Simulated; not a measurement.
# S on Ag(111): change of the work function, part 5 of 5

Aim: the work function of Ag(111) at several coverages of S (fcc site), and the dipole that each adsorbate carries.

Plane-wave DFT, PBE, built-in PAW.

So far, work function, upper face (eV): step 2 (the clean slab) 4.47; step 7 (the slab at 0.25 ML, atoms frozen) 5.59; step 8 (the substrate of the 0.25 ML cell alone) 4.47; step 9 (the adsorbate layer of the 0.25 ML cell alone) 5.96; step 11 (a changed input: crystal.symmetry = {"detect": false}) 5.68.

### 12. A changed input

This step: plane-wave DFT, PBE, built-in PAW, but for the change named below.

System of this step: Ag(111). The cell holds 4 atoms: 4 Ag. Cell: a = 2.892 Å, b = 2.892 Å, c = 25.084 Å, α = 90.0°, β = 90.0°, γ = 60.0°. Vacuum lies along c.

Another changed input: it repeats the earlier run at 0 ML with kpoints.mp_grid.grid from [12, 12, 1] to [4, 4, 1], scf.mixing.preconditioner to local_kerker and hamiltonian.dispersion to d3bj.

Input file input.yaml:

```yaml
crystal:
  lattice:
    - [2.8920667351, 0.0, 0.0]
    - [1.4460333675, 2.504603262, 0.0]
    - [0.0, 0.0, 25.084087803]
  atoms:
    - { symbol: Ag, position: [0.0, 0.0, 0.3587931947] }
    - { symbol: Ag, position: [0.3333333333, 0.3333333333, 0.4529310649] }
    - { symbol: Ag, position: [0.6666666667, 0.6666666667, 0.5470689351] }
    - { symbol: Ag, position: [0.0, 0.0, 0.6412068053] }
kpoints:
  mp_grid: { grid: [4, 4, 1] }
hamiltonian:
  xc: pbe
  dispersion: d3bj
scf:
  occupations: { method: fermi_dirac, width: 0.1 }
  convergence: { dr2_threshold: 1.0e-08 }
  mixing: { preconditioner: local_kerker }
efield:
  axis: 3
  dipole_correction: true
  ramp_position: 0.97
  ramp_width: 0.06
relax:
  f_tol: 0.02
  max_steps: 60
  constraints: [{ sites: [0, 1] }]
output:
  write_potential: true
  write_density: true
  volumetric_format: npy
```

Command:

```sh
> dft run input.yaml --threads 4 --pin off --max-ram 12288MiB --backend cpu --events-out ev --progress --plain --runs-dir out
```

Numbers of over 12 decimals in the logs are rounded to 6 here.

The log of the run:

```text
[...]
Crystal: 4 atoms, lattice volume = 181.696 Å³
Basis set: ecut = 420 eV, 3551 PW (Γ), exchange–correlation on 40×40×360 points (8 copies of the dense FFT grid, shifted against one another)
Bands: 46, of which v1, the nominal top of the filled ones, is band 38 counted from 1 (37 counted from 0)
Symmetry: 6 space group operations
k-points: 4 of 16 (time reversal used)
[...]
SCF iter   1: F=—  HF=-30362.919280 eV  |F-HF|=—  |Δ(HF+E_count)|=         —  Δρ=3.59e-3  dr2=2.96e-1  ethr=1.77e-3  p=0.000 e·Å  D=2.60e-13 V/Å  ΔV_dip=-0.00 eV  dr2_dipole=2.94e-9  V_vac-E_F(+/−)=4.13/4.13 eV  ⟨swp⟩=6.5  Hψ=740  notcnv=0  defer=3
[...]
SCF iter  11: F=-30362.895204 eV  HF=-30362.895204 eV  |F-HF|=1.18e-9  |Δ(HF+E_count)|=   5.52e-8  Δρ=1.20e-6  dr2=4.29e-9  ethr=1.32e-11  p=0.000 e·Å  D=1.05e-6 V/Å  ΔV_dip=-0.00 eV  dr2_dipole=5.60e-11  V_vac-E_F(+/−)=4.18/4.18 eV  ⟨swp⟩=7.2  Hψ=1135  notcnv=0
SCF 1 converged in 11 iterations: F = -30362.895204 eV  dr2 = 4.29e-9
[...]
relax step   1: F+E_penalty+E_count = -30362.89520371 eV  Δ(F+E_penalty+E_count) = +0.000e0 eV  max|allowed force component| = 2.760e-1 eV/Å  Δτ_max = 0.0000 Å  (11 SCF iters, accepted)
[...]
SCF iter  12: F=-30362.887394 eV  HF=-30362.887394 eV  |F-HF|=6.87e-9  |Δ(HF+E_count)|=   4.35e-8  Δρ=3.05e-7  dr2=5.28e-10  ethr=1.32e-11  p=0.000 e·Å  D=7.23e-5 V/Å  ΔV_dip=-0.00 eV  dr2_dipole=1.07e-10  V_vac-E_F(+/−)=4.14/4.14 eV  ⟨swp⟩=7.0  Hψ=1120  notcnv=0
SCF 2 converged in 12 iterations: F = -30362.887394 eV  dr2 = 5.28e-10
[...]
relax step   2: F+E_penalty+E_count = -30362.88739418 eV  Δ(F+E_penalty+E_count) = +7.810e-3 eV  max|allowed force component| = 4.916e-1 eV/Å  Δτ_max = 0.1957 Å  (12 SCF iters, rejected (line search))
SCF iter   1: F=—  HF=-30362.914772 eV  |F-HF|=—  |Δ(HF+E_count)|=         —  Δρ=2.96e-3  dr2=1.89e-2  ethr=2.51e-4  p=0.000 e·Å  D=7.24e-5 V/Å  ΔV_dip=-0.00 eV  dr2_dipole=2.15e-3  V_vac-E_F(+/−)=4.15/4.15 eV  ⟨swp⟩=4.8  Hψ=480  notcnv=0  defer=4
[...]
SCF iter  11: F=-30362.909712 eV  HF=-30362.909712 eV  |F-HF|=1.52e-8  |Δ(HF+E_count)|=   1.28e-7  Δρ=8.45e-7  dr2=8.88e-9  ethr=1.32e-11  p=0.000 e·Å  D=3.37e-5 V/Å  ΔV_dip=-0.00 eV  dr2_dipole=3.41e-9  V_vac-E_F(+/−)=4.16/4.16 eV  ⟨swp⟩=8.0  Hψ=1168  notcnv=0
SCF 3 converged in 11 iterations: F = -30362.909712 eV  dr2 = 8.88e-9
relax step   3: F+E_penalty+E_count = -30362.90971160 eV  Δ(F+E_penalty+E_count) = -1.451e-2 eV  max|allowed force component| = 5.251e-2 eV/Å  Δτ_max = 0.0957 Å  (11 SCF iters, accepted)
SCF iter   1: F=—  HF=-30362.909893 eV  |F-HF|=—  |Δ(HF+E_count)|=         —  Δρ=1.21e-4  dr2=7.74e-5  ethr=6.08e-7  p=0.000 e·Å  D=3.37e-5 V/Å  ΔV_dip=-0.00 eV  dr2_dipole=1.99e-5  V_vac-E_F(+/−)=4.16/4.16 eV  ⟨swp⟩=3.2  Hψ=371  notcnv=0  defer=7
[...]
SCF iter   8: F=-30362.909910 eV  HF=-30362.909910 eV  |F-HF|=1.72e-9  |Δ(HF+E_count)|=  9.20e-10  Δρ=3.05e-7  dr2=4.73e-9  ethr=1.32e-11  p=0.000 e·Å  D=6.42e-5 V/Å  ΔV_dip=-0.00 eV  dr2_dipole=1.68e-9  V_vac-E_F(+/−)=4.16/4.16 eV  ⟨swp⟩=6.0  Hψ=979  notcnv=0
SCF 4 converged in 8 iterations: F = -30362.909910 eV  dr2 = 4.73e-9
relax step   4: F+E_penalty+E_count = -30362.90991041 eV  Δ(F+E_penalty+E_count) = -1.988e-4 eV  max|allowed force component| = 2.780e-3 eV/Å  Δτ_max = 0.0048 Å  (8 SCF iters, accepted)
[...]
SCF converged after 8 iterations
Stability not checked: this state was not tested for a lower state beside it, because the mixer in use, unlike msr1, does not test its closes by its own steps (another_mixer; see scf.mixing.algorithm and scf.lower_state_search)
Free energy (F): -30362.909910 eV
[...]
Internal energy: -30362.846496 eV  (E = F + TS)
E sigma→0 (E₀):  -30362.878203 eV
Entropy (-TS):   -0.063414 eV (-15.854 meV/atom)
Fermi energy:    4.046887 eV
Dipole field:    D = 0.000122 V/Å  (p = 0.000123 e·Å, saw-weighted, corrected)
Work function:   Φ+ = 4.1616 eV   Φ− = 4.1646 eV
[...]
--- Forces (eV/Å), atoms counted from 1 ---
  atom   1  Ag     0.00000000     0.00000000     0.04144639
  atom   2  Ag     0.00000000     0.00000000    -0.04446269
  atom   3  Ag    -0.00000000    -0.00000000     0.00278006
  atom   4  Ag    -0.00000000    -0.00000000     0.00023230
  max |Σ_I F_I| component: 3.94e-6 eV/Å
--- Band table (eV) ---
  k-point 0: bands = [... 34 lower, 0.4224, 0.4224, 0.4331, 0.8331, 0.8331, 2.7730, 4.0288, 7.7988, ... 4 higher]
  k-point 1: bands = [... 34 lower, 0.3131, 0.4858, 0.7206, 0.8878, 2.3902, 4.6570, 6.6996, 9.0832, ... 4 higher]
  k-point 2: bands = [... 34 lower, 0.9834, 1.0982, 3.8935, 4.6935, 5.1563, 5.4154, 7.8264, 8.2566, ... 4 higher]
  k-point 3: bands = [... 34 lower, 0.8532, 1.0413, 3.4966, 4.2086, 5.6849, 7.7847, 9.8444, 9.9891, ... 4 higher]
--- Relaxed structure (4 steps of the walk, 3 accepted, 0 SCFs on fresh bases) ---
  F+E_penalty+E_count = -30362.90991041 eV   max|allowed force component| = 2.780e-3 eV/Å
  atoms:
    - { symbol: Ag, position: [0.0, 0.0, 0.3587931947] }
    - { symbol: Ag, position: [0.333333, 0.333333, 0.452931] }
    - { symbol: Ag, position: [0.666667, 0.666667, 0.543648] }
[...]
```

Run time: 2.2 s. Hardware: 4 threads of Intel Xeon 6975P-C (Granite Rapids), shared host; peak memory 0.5 GiB.

| quantity | this run | earlier run | difference |
| --- | --- | --- | --- |
| work function, upper face (eV) | 4.162 | 4.469 | -0.31 |
| dipole along the normal (e·Å) | 1.23e-4 | -8.00e-4 | 9.2e-4 |

What moves beyond 0.01 in its unit (for the dipole 0.5 % and 5e-5 e·Å): work function, upper face (-0.308 eV) and dipole along the normal (+0.000923 e·Å).

The change shows in the results, which are not taken further.

### 13. Results

```json
{"work function of the clean face": "4.47 eV", "work function at 0.25 ML": "5.59 eV", "work function at 0.5 ML": "5.85 eV", "work function at 1 ML": "5.67 eV", "dipole per adsorbate at 0.25 ML, positive end outwards": "-0.84 D", "step of the potential from the moved charge at 0.25 ML, upper less lower side, atoms held": "1.10 eV"}
```

What this shows: S raises the work function of Ag(111) at the lowest coverage, by 1.12 eV: the adsorbate layer has its negative end outwards. The dipole per adsorbate falls from 0.84 to 0.23 D as the layer fills. Neighbouring dipoles depolarise each other, and heights and bonding change with coverage too. At the highest coverage the adsorbates are pressed to about 2.9 Å, closer than unbonded atoms of this kind usually come, so a real layer may not reach it. The slab has 4 layers, at the tabulated experimental lattice constant, one starting site was run, and quantum-size effects of a slab this thin can reach one or two tenths of an eV.

[Logs are printed without paths, hosts, clocks, repeated set-up lines and the standing remarks that a program may print on its own settings, such as how far it seeks lower states.]

[Hosts, paths, dates, database ids (printed as entryN), source tags and the programs' standing remarks are cut or masked in the printed files.]

[Maps of the electrostatic potential energy from the program leave out the sawtooth potential of an applied field or a dipole correction, so their vacuum need not be flat; planar profiles and work functions include it.]
